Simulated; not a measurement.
# VGe2N4 monolayer in a perpendicular field

Aim: how the VGe2N4 monolayer screens a field along its normal, and what the field does to its bands. A positive field points along +c.

Calculated with an electronic-structure code; plane-wave DFT, PBE-D3(BJ), built-in PAW.

### Step 1. Set-up

The cell holds 7 atoms: 4 N, 2 Ge and 1 V. Cell: a = 3.020 Å, b = 3.020 Å, c = 45.176 Å, α = 90.0°, β = 90.0°, γ = 120.0°. Vacuum lies along c.

Coordinates:

```xyz
7
Lattice="3.0200 0.0000 0.0000 -1.5100 2.6154 0.0000 0.0000 0.0000 45.1758" Properties=species:S:1:pos:R:3
N     0.0000    0.0000   19.0500
Ge    0.0000    1.7436   19.6378
N     0.0000    1.7436   21.4778
V     0.0000    0.0000   22.5879
N     0.0000    1.7436   23.6980
Ge    0.0000    1.7436   25.5380
N     0.0000    0.0000   26.1258
```

### Step 2. Relaxing the slab

The starting cell is a guess, so the in-plane lattice and the atoms are relaxed first, with the slab cut off from its images along the normal.

input.yaml reads:

```yaml
crystal:
  lattice:
    - [3.02, 0.0, 0.0]
    - [-1.51, 2.6153967194, 0.0]
    - [0.0, 0.0, 45.1757585684]
  atoms:
    - { symbol: "N", position: [0.0, 0.0, 0.4216863336] }
    - { symbol: Ge, position: [0.3333333333, 0.6666666667, 0.4346969425] }
    - { symbol: "N", position: [0.3333333333, 0.6666666667, 0.4754267511] }
    - { symbol: V, position: [0.0, 0.0, 0.5], spin: 1.0 }
    - { symbol: "N", position: [0.3333333333, 0.6666666667, 0.5245732489] }
    - { symbol: Ge, position: [0.3333333333, 0.6666666667, 0.5653030575] }
    - { symbol: "N", position: [0.0, 0.0, 0.5783136664] }
  periodic: [true, true, false]
magnetization:
  spin_polarized: true
kpoints:
  mp_grid: { grid: [12, 12, 1] }
hamiltonian:
  xc: pbe
  dispersion: d3bj
scf:
  occupations: { method: fermi_dirac, width: 0.05 }
  convergence: { dr2_threshold: 1.0e-09 }
relax:
  f_tol: 0.004
  max_steps: 90
  cell: {}
output:
  write_potential: true
  write_density: true
  volumetric_format: npy
```

Launch:

```bash
> dft run input.yaml --threads 4 --pin off --max-ram 6144MiB --backend cpu --events-out ev --progress --plain --runs-dir out
```

Numbers of over 12 decimals in the logs are rounded to 6 here.

Output:

```text
Warning: relax.cell: scf.convergence.dr2_threshold = 1e-9 eV is looser than the 2.40070075109e-10 eV advised for a relaxation that steers and ends on the stress (1e-10 eV for each atom of the cell: 7, times the square of relax.cell.stress_2d_tol = 0.05 N/m over 17.1 Å (the atoms' height at the walk's start and 5 Å past either face), 2.928e-2 GPa, over a crystal's default 0.05). What an SCF threshold leaves in a stress goes as its square root, and in the free energy as the threshold itself, and one threshold admits the most on a small cell: [figures from the program's tests cut] Set scf.convergence.dr2_threshold to 2.40070075109e-10 eV or tighter. [rest of the remark cut]
Engine: dft, aarch64-unknown-linux-gnu
Pseudopotentials: kind: paw
Pseudopotential: N, paw, valence charge 5, recommended cutoff 420 eV (normal), N.paw
Pseudopotential: Ge, paw, valence charge 14, recommended cutoff 420 eV (normal), Ge.paw
Pseudopotential: V, paw, valence charge 13, recommended cutoff 420 eV (normal), V.paw
Functional definition: PBE
  parameter kappa = 0.804
  parameter beta = 0.066725
  exchange = pbe_x(kappa = kappa, mu = beta*pi^2/3)
  correlation = pbe_c(beta = beta)
Crystal: 7 atoms, lattice volume = 356.821 Å³
Basis set: ecut = 420 eV, 6859 PW (Γ), exchange–correlation on 48×48×640 points (8 copies of the dense FFT grid, shifted against one another)
Bands: 38, of which v1, the nominal top of the filled ones, is band 31 counted from 1 (30 counted from 0)
Symmetry: 12 space group operations
Space group: P-6m2 (ITA 187), of the structure as read, at distance tolerance 7.1e-5 Å
Magnetic group: BNS 187.209 (UNI 1439), of the structure as read, at distance tolerance 7.1e-5 Å
k-points: 19 of 144 (time reversal used)
Non-local potential: N, projectors of the file, l = 0: 2, l = 1: 2, l = 2: 1
Non-local potential: Ge, projectors of the file, l = 0: 2, l = 1: 2, l = 2: 3, l = 3: 1
Non-local potential: V, projectors of the file, l = 0: 3, l = 1: 2, l = 2: 3, l = 3: 1
PAW form: soft (Blöchl's): semilocal exchange-correlation on the pseudo side does not see the compensation charge
PAW one-centre angular grid: N, 110 points (default); XC on 64 Gauss nodes
PAW one-centre angular grid: Ge, 590 points (default); XC on 64 Gauss nodes
PAW one-centre angular grid: V, 590 points (default); XC on 64 Gauss nodes
Initial density: superposition of atomic densities (neutral atoms: chi_scale 0, normalization atom)
Starting moments: Σ|m| = 1 μB on 1 of 7 sites
Initial wavefunctions: pseudopotential atomic-orbital guess
Functional: x = pbe(κ = 0.804, μ = 0.219515), c = pbe(β = 0.066725)
SCF iter   1: F=—  HF=-13049.983767 eV  |F-HF|=—  |Δ(HF+E_count)|=         —  Δρ=4.46e-2 (↑4.46e-2 ↓4.31e-2)  dr2=3.09e1  dr2_m=5.77e-2  M=0.857 μB ∫|m|=0.949 μB  β_m=0.30  ethr=3.10e-3  ⟨swp⟩=14.0  Hψ=9641  notcnv=0
Mixer restart at iter 1: flushing history
preconditioner: auto → LDOS  [metal: Δε(μ)=0.085 eV  Ē_g=16.930 eV  σ=0.050 eV  W_gap=0.36  n_scr=28 (ndim 8)  ℏωp=14.3 eV  f_vac=0.764  D(μ)=1.55/eV (n_scr^D=12)]
spin=Collinear: LDOS preconditioning applied to the charge; magnetization (m = ρ↑ − ρ↓) channel mixes plain (no charge-response kernel on spin).
SCF iter   2: F=—  HF=-13042.214795 eV  |F-HF|=—  |Δ(HF+E_count)|=    7.77e0  Δρ=1.63e-2 (↑1.61e-2 ↓1.63e-2)  dr2=3.92e0  dr2_m=2.24e-2  M=0.884 μB ∫|m|=1.007 μB  β_m=0.37  ethr=3.10e-3  ⟨swp⟩=4.5  Hψ=4146  notcnv=0  defer=57
preconditioner: auto → Resta (q_TF=auto, 2.033 Å⁻¹)  ε∞=1.7  [insulator: Δε(μ)=0.116 eV  Ē_g=17.329 eV  σ=0.050 eV  W_gap=0.51  n_scr=28 (ndim 8)  ℏωp=14.3 eV  f_vac=0.768  D(μ)=1.38/eV (n_scr^D=12)  ε∞_Penn≈1.7  vacuum switching on, ρ_ref=2.2e-2 e/Å³]
spin=Collinear: Resta preconditioning applied to the charge; magnetization (m = ρ↑ − ρ↓) channel mixes plain (no charge-response kernel on spin).
SCF iter   3: F=—  HF=-13041.152087 eV  |F-HF|=—  |Δ(HF+E_count)|=    1.06e0  Δρ=7.91e-3 (↑7.91e-3 ↓7.37e-3)  dr2=3.41e-1  dr2_m=1.25e-2  M=0.897 μB ∫|m|=1.058 μB  β_m=0.43  ethr=3.10e-3  ⟨swp⟩=3.0  Hψ=3249  notcnv=0  defer=57
SCF iter   4: F=—  HF=-13041.288673 eV  |F-HF|=—  |Δ(HF+E_count)|=   1.37e-1  Δρ=4.01e-3 (↑3.84e-3 ↓4.01e-3)  dr2=8.80e-2  dr2_m=4.86e-3  M=0.914 μB ∫|m|=1.079 μB  β_m=0.61  ethr=5.59e-4  ⟨swp⟩=3.3  Hψ=2998  notcnv=0  defer=57
SCF iter   5: F=—  HF=-13041.351551 eV  |F-HF|=—  |Δ(HF+E_count)|=         —  Δρ=1.63e-3 (↑1.63e-3 ↓1.36e-3)  dr2=3.15e-2  dr2_m=3.94e-3  M=0.975 μB ∫|m|=1.180 μB  β_m=0.61  ethr=1.44e-4  ⟨swp⟩=3.7  Hψ=3253  notcnv=0  defer=57
SCF iter   6: F=—  HF=-13041.356757 eV  |F-HF|=—  |Δ(HF+E_count)|=   5.21e-3  Δρ=1.31e-3 (↑1.31e-3 ↓1.21e-3)  dr2=5.35e-2  dr2_m=8.13e-4  M=0.972 μB ∫|m|=1.188 μB  β_m=0.46  ethr=5.16e-5  ⟨swp⟩=3.6  Hψ=3397  notcnv=0  defer=57
SCF iter   7: F=—  HF=-13041.348691 eV  |F-HF|=—  |Δ(HF+E_count)|=   8.07e-3  Δρ=5.68e-4 (↑5.68e-4 ↓4.22e-4)  dr2=2.44e-3  dr2_m=5.64e-4  M=0.977 μB ∫|m|=1.194 μB  β_m=0.73  ethr=5.16e-5  ⟨swp⟩=2.3  Hψ=2016  notcnv=0  defer=57
SCF iter   8: F=—  HF=-13041.348776 eV  |F-HF|=—  |Δ(HF+E_count)|=   8.48e-5  Δρ=1.74e-4 (↑1.59e-4 ↓1.74e-4)  dr2=4.10e-5  dr2_m=7.16e-5  M=0.982 μB ∫|m|=1.210 μB  β_m=0.68  ethr=4.00e-6  ⟨swp⟩=3.2  Hψ=2854  notcnv=0  defer=57
SCF iter   9: F=—  HF=-13041.348689 eV  |F-HF|=—  |Δ(HF+E_count)|=   8.72e-5  Δρ=7.09e-5 (↑4.34e-5 ↓7.09e-5)  dr2=1.56e-5  dr2_m=7.71e-6  M=0.983 μB ∫|m|=1.214 μB  β_m=0.84  ethr=6.73e-8  ⟨swp⟩=3.7  Hψ=3518  notcnv=0  defer=57
SCF iter  10: F=—  HF=-13041.348691 eV  |F-HF|=—  |Δ(HF+E_count)|=   2.05e-6  Δρ=1.59e-5 (↑1.59e-5 ↓1.19e-5)  dr2=3.24e-6  dr2_m=6.38e-8  M=0.984 μB ∫|m|=1.217 μB  β_m=0.75  ethr=2.55e-8  ⟨swp⟩=3.5  Hψ=3353  notcnv=0  defer=57
SCF iter  11: F=—  HF=-13041.348690 eV  |F-HF|=—  |Δ(HF+E_count)|=   6.38e-7  Δρ=6.02e-6 (↑6.02e-6 ↓3.87e-6)  dr2=3.63e-7  dr2_m=2.57e-8  M=0.984 μB ∫|m|=1.217 μB  β_m=0.69  ethr=5.31e-9  ⟨swp⟩=2.8  Hψ=2805  notcnv=0  defer=57
SCF iter  12: F=—  HF=-13041.348690 eV  |F-HF|=—  |Δ(HF+E_count)|=   2.92e-8  Δρ=2.94e-6 (↑2.94e-6 ↓2.25e-6)  dr2=6.05e-8  dr2_m=6.62e-9  M=0.984 μB ∫|m|=1.217 μB  β_m=0.72  ethr=5.95e-10  ⟨swp⟩=3.8  Hψ=3569  notcnv=0  defer=57
SCF iter  13: F=—  HF=-13041.348690 eV  |F-HF|=—  |Δ(HF+E_count)|=   1.73e-9  Δρ=6.85e-7 (↑5.78e-7 ↓6.85e-7)  dr2=2.82e-9  dr2_m=7.45e-10  M=0.984 μB ∫|m|=1.217 μB  β_m=0.74  ethr=9.93e-11  ⟨swp⟩=3.1  Hψ=2926  notcnv=0  defer=57
SCF iter  14: F=—  HF=-13041.348690 eV  |F-HF|=—  |Δ(HF+E_count)|=  5.33e-10  Δρ=3.07e-7 (↑3.07e-7 ↓1.97e-7)  dr2=8.80e-10  dr2_m=5.45e-11  M=0.984 μB ∫|m|=1.217 μB  β_m=0.70  ethr=4.62e-12  ⟨swp⟩=3.3  Hψ=2983  notcnv=0  defer=57
[...]
relax step   7: F+E_penalty+E_count = -13041.45160781 eV  Δ(F+E_penalty+E_count) = +4.981e-3 eV  max|allowed force component| = 8.708e-4 eV/Å  Δτ_max = 0.0000 Å  P = -0.119 N/m  Ω = 348.555 Å³  fix = [c, alpha, beta]  reactions: c -0.000 N/m  stress off target by 1.19e-1 N/m on what of the cell is left free  SCF on the basis re-selected at this cell (its energy is not comparable with the rows above)  (8 SCF iters)
[...]
relax step   8: F+E_penalty+E_count = -13041.45172180 eV  Δ(F+E_penalty+E_count) = -1.140e-4 eV  max|allowed force component| = 1.050e-3 eV/Å  Δτ_max = 0.0005 Å  P = -0.006 N/m  Ω = 348.408 Å³  energy of the carried Pulay correction = +1.016e-4 eV  fix = [c, alpha, beta]  reactions: c -0.000 N/m  (8 SCF iters, accepted)
iter 1 solved again at ethr=8.09e-8 eV; its pass at ethr=3.10e-3 eV (dr2=4.93e-5 eV) is discarded
SCF iter   1: F=—  HF=-13041.451604 eV  |F-HF|=—  |Δ(HF+E_count)|=         —  Δρ=5.52e-7 (↑5.52e-7 ↓5.11e-7)  dr2=1.79e-9  dr2_m=6.20e-11  M=0.967 μB ∫|m|=1.191 μB  β_m=0.65  ethr=8.09e-8  ⟨swp⟩=7.0  Hψ=16607  notcnv=0
eigensolver tolerance schedule: the retry pair's looser diagonalisation over-reported the residual by 27543.41 of it (diagonalisation noise at 2.55 of the residual, at the tolerance the schedule requests for it); recorded, not acted on — ethr = c·dr2/N_el stays at c = 1.0e-1
preconditioner: auto → Resta (q_TF=auto, 2.041 Å⁻¹)  ε∞=1.7  [insulator: Δε(μ)=0.196 eV  Ē_g=17.151 eV  σ=0.050 eV  W_gap=0.63  n_scr=28 (ndim 8)  ℏωp=14.5 eV  f_vac=0.768  D(μ)=0.56/eV (n_scr^D=6)  ε∞_Penn≈1.7  vacuum switching on, ρ_ref=2.1e-2 e/Å³]
spin=Collinear: Resta preconditioning applied to the charge; magnetization (m = ρ↑ − ρ↓) channel mixes plain (no charge-response kernel on spin).
SCF iter   2: F=—  HF=-13041.451665 eV  |F-HF|=—  |Δ(HF+E_count)|=   6.10e-5  Δρ=5.34e-7 (↑5.34e-7 ↓4.91e-7)  dr2=3.37e-9  dr2_m=2.84e-11  M=0.967 μB ∫|m|=1.191 μB  β_m=0.30  ethr=2.94e-12  ⟨swp⟩=6.2  Hψ=6174  notcnv=0
SCF iter   3: F=—  HF=-13041.451665 eV  |F-HF|=—  |Δ(HF+E_count)|=   1.85e-9  Δρ=2.93e-7 (↑2.93e-7 ↓2.63e-7)  dr2=4.00e-10  dr2_m=1.07e-11  M=0.967 μB ∫|m|=1.191 μB  β_m=0.65  ethr=2.94e-12  ⟨swp⟩=2.2  Hψ=2464  notcnv=0
SCF iter   4: F=—  HF=-13041.451665 eV  |F-HF|=—  |Δ(HF+E_count)|=  3.66e-10  Δρ=1.44e-7 (↑1.41e-7 ↓1.44e-7)  dr2=5.45e-10  dr2_m=1.27e-12  M=0.967 μB ∫|m|=1.191 μB  β_m=0.56  ethr=1.00e-12  ⟨swp⟩=3.2  Hψ=3138  notcnv=0
SCF iter   5: F=—  HF=-13041.451665 eV  |F-HF|=—  |Δ(HF+E_count)|=  5.13e-10  Δρ=8.78e-8 (↑8.78e-8 ↓7.69e-8)  dr2=5.62e-11  dr2_m=7.48e-13  M=0.967 μB ∫|m|=1.191 μB  β_m=0.64  ethr=1.00e-12  ⟨swp⟩=3.6  Hψ=2981  notcnv=0
SCF iter   6: F=-13041.451665 eV  HF=-13041.451665 eV  |F-HF|=1.13e-10  |Δ(HF+E_count)|=  6.18e-11  Δρ=1.18e-7 (↑1.18e-7 ↓1.01e-7)  dr2=3.06e-10  dr2_m=6.87e-13  M=0.967 μB ∫|m|=1.191 μB  ethr=1.00e-12  ⟨swp⟩=12.9  Hψ=10372  notcnv=0
SCF 9 converged in 6 iterations: F = -13041.451665 eV  dr2 = 3.06e-10
relax step   9: F+E_penalty+E_count = -13041.45166491 eV  Δ(F+E_penalty+E_count) = +5.689e-5 eV  max|allowed force component| = 1.044e-3 eV/Å  Δτ_max = 0.0000 Å  P = -0.007 N/m  Ω = 348.408 Å³  fix = [c, alpha, beta]  reactions: c -0.000 N/m  stress off target by 7.10e-3 N/m on what of the cell is left free  SCF on the basis re-selected at this cell (its energy is not comparable with the rows above)  (6 SCF iters)
basis re-selected at this cell: Δ(F+E_penalty+E_count) = +5.689e-5 eV, ΔP = -0.001 N/m vs the last step (what re-selecting the basis moved, of the pressure what is left beyond the Pulay correction that the steps carried, after the strain that the cell walked since its last selection, with what the two solves' SCF thresholds leave and, on support functions, any second-order correction that the steps lacked; it is no m [...]
WARN: The output density's exchange-correlation potential varies sharply where the density is thin. Do not read a vacuum level from v_tot or v_xc, or from such a field of the output density. On a cell that repeats whose density bears no net charge and no dipole along the vacuum's axis use v_es (v_loc + v_h of the components); under efield.dipole_correction with no amplitude use v_es + v_field, which holds any externa [...]
SCF converged after 6 iterations
Magnetization: 0.9666 μB (30.9833 up, 30.0167 down)
Absolute magnetization: 1.1907 μB (∫|ρ↑−ρ↓|, with the PAW one-centre terms)
Spin contamination: 0.0156 ħ² per cell (⟨S²⟩ above its minimum at these occupations)
Per-site moments (μB) at R_I (Å): [(0.00301767, 0.759584), (0.00289304, 0.759584), (-0.048081, 0.774463), (0.756669, 0.850475), (-0.048081, 0.774463), (0.00289304, 0.759584), (0.00301767, 0.759584)]
Free energy (F): -13041.451665 eV
Harris-Foulkes:  -13041.451665 eV  (|F-HF|=1.13e-10)
Internal energy: -13041.446000 eV  (E = F + TS)
E sigma→0 (E₀):  -13041.448832 eV
Entropy (-TS):   -0.005665 eV (-0.809 meV/atom)
Fermi energy:    -5.837238 eV
--- Per-component energies (eV) ---
  E_band       = -1455.847121
  E_kinetic    = 1081.924986
  E_local      = -368587.894105  (includes V_loc(G=0)·N_el)
  E_nonlocal   = 981.488110
  E_hartree    = 183289.306136
  E_xc         = -521.788890
  E_vxc        = -600.330638  (∫ρ·V_xc dr)
  E_paw        = -5667.356153  (= ΣΔE_a)
  E_vpaw       = -909.646567  (= ΣTr[D̂ρ^β])
  E_aug_tail   = 0.001033  (compensation charges beyond the density's cutoff)
  E_ewald      = 176384.510991
  E_disp       = -1.638108  (pairwise vdW)
  E_smearing   = -0.005665  (= −TS)
  E_closure    = -0.000000  (closes the sum)
  Σ components = -13041.451665   (vs F -13041.451665, Δ=0.00e0)
--- Forces (eV/Å), atoms counted from 1 ---
  atom   1  N     -0.00000000    -0.00000000     0.00078160
  atom   2  Ge     0.00000000     0.00000000    -0.00104368
  atom   3  N      0.00000000    -0.00000000     0.00015055
  atom   4  V     -0.00000000    -0.00000000    -0.00000000
  atom   5  N     -0.00000000    -0.00000000    -0.00015055
  atom   6  Ge     0.00000000     0.00000000     0.00104368
  atom   7  N     -0.00000000    -0.00000000    -0.00078160
  max |Σ_I F_I| component: 6.29e-16 eV/Å
--- 2D stress c σ (N/m, compression-positive) ---
       -0.007105       0.000000       0.000000
        0.000000      -0.007105      -0.000000
        0.000000      -0.000000      -0.000000
  P = ½ c Tr σ = -0.0071 N/m
--- Band table (eV; the first three rows and the last of 38) ---
  k-point 0 ↑: bands = [... 27 lower, -7.7914, -7.7914, -7.2042, -5.8834, -3.5531, -3.5531, -3.5119, -3.3447, ... 3 higher]
  k-point 1 ↑: bands = [... 27 lower, -7.9769, -7.9003, -7.0634, -5.8729, -3.7647, -3.7638, -3.4259, -3.4259, ... 3 higher]
  k-point 2 ↑: bands = [... 27 lower, -8.2807, -8.1755, -7.1019, -6.1161, -3.9633, -3.8787, -3.6498, -3.1165, ... 3 higher]
  k-point 18 ↓: bands = [... 27 lower, -9.1194, -7.9404, -7.4335, -5.5278, -4.1610, -3.1096, -2.6963, -2.6390, ... 3 higher]
  the weakly bound empty levels are not read free of the cell's end (no_gap_told)
--- Relaxed structure (7 steps of the walk, 6 accepted, 2 SCFs on fresh bases) ---
  F+E_penalty+E_count = -13041.45166491 eV   max|allowed force component| = 1.044e-3 eV/Å   (the final SCF, on the basis selected at the relaxed cell)
  cell:  # Å, volume = 348.4078 Å³
    - [2.984186, 0, 0]
    - [-1.492093, 2.584381, 0]
    - [0, 0, 45.1757585684]
  atoms:
    - { symbol: N, position: [1.1320578549471036e-17, -5.135725556199064e-17, 0.418987] }
    - { symbol: Ge, position: [0.333333, 0.666667, 0.433373] }
    - { symbol: N, position: [0.333333, 0.666667, 0.474933] }
    - { symbol: V, position: [1.0573552618554993e-17, -5.135725556199064e-17, 0.500000] }
    - { symbol: N, position: [0.333333, 0.666667, 0.525067] }
    - { symbol: Ge, position: [0.333333, 0.666667, 0.566627] }
    - { symbol: N, position: [9.826526687638938e-18, -5.135725556199064e-17, 0.581013] }
```

Elapsed: 2.7 min, on 4 threads of Arm Neoverse V1, shared host; peak memory 0.96 GiB.

The steps of the relaxation:

```csv
step,energy less that of the first step (eV),largest force component (eV/Å),volume (Å³)
1,0.0000,0.5269,356.82
2,-0.0957,0.6595,347.11
3,-0.1057,0.2698,348.49
4,-0.1078,0.0113,348.60
5,-0.1079,0.0133,348.56
6,-0.1079,0.0004,348.55
7*,-0.1029,0.0009,348.55
8,-0.1030,0.0010,348.41
9*,-0.1030,0.0010,348.41
```

Relaxation steps marked * repeat the geometry before them on a plane-wave basis chosen anew for their cell, so energy and pressure can jump there. Relaxation step 5 was tried and not accepted.

Forces are held to the 12 operations that the run works with; a distortion that breaks them can't arise in this run.

```csv
cell as run,before,after,change
a (Å),3.020,2.984,-1.2 %
b (Å),3.020,2.984,-1.2 %
```

The atoms that moved most (Å, along periodic axes as changes of fractional coordinates times the final cell, across vacuum about the mean position):

```csv
atom,dx,dy,dz,length
N7,0.000,0.000,0.122,0.122
N1,0.000,0.000,-0.122,0.122
Ge6,0.000,0.000,0.060,0.060
Ge2,0.000,0.000,-0.060,0.060
N5,0.000,0.000,0.022,0.022
N3,0.000,0.000,-0.022,0.022
```

Final coordinates:

```xyz
7
Lattice="2.9842 0.0000 0.0000 -1.4921 2.5844 0.0000 0.0000 0.0000 45.1758" Properties=species:S:1:pos:R:3
N     0.0000    0.0000   18.9281
Ge    0.0000    1.7229   19.5780
N     0.0000    1.7229   21.4555
V     0.0000    0.0000   22.5879
N     0.0000    1.7229   23.7203
Ge    0.0000    1.7229   25.5978
N     0.0000    0.0000   26.2477
```

This step gave:

```
energy at zero smearing : -13041.4488 eV
total moment            : 0.9666 μB
site moments            : 0.003018, 0.002893, -0.04808, 0.7567, -0.04808, 0.002893, 0.003018 μB
```

Site moment by atom:

```csv
atom,site moment (μB)
N1,0.003
Ge2,0.003
N3,-0.048
V4,0.757
N5,-0.048
Ge6,0.003
N7,0.003
```

The lattice constant a goes from 3.020 to 2.984 Å.

[end of part 1 of 4]

[Logs are printed without paths, hosts, clocks, repeated set-up lines and the standing remarks that a program may print on its own settings, such as how far it seeks lower states.]

[Hosts, paths, dates, database ids (printed as entryN), source tags and the programs' standing remarks are cut or masked in the printed files.]

[Maps of the electrostatic potential energy from the program leave out the sawtooth potential of an applied field or a dipole correction, so their vacuum need not be flat; planar profiles and work functions include it.]
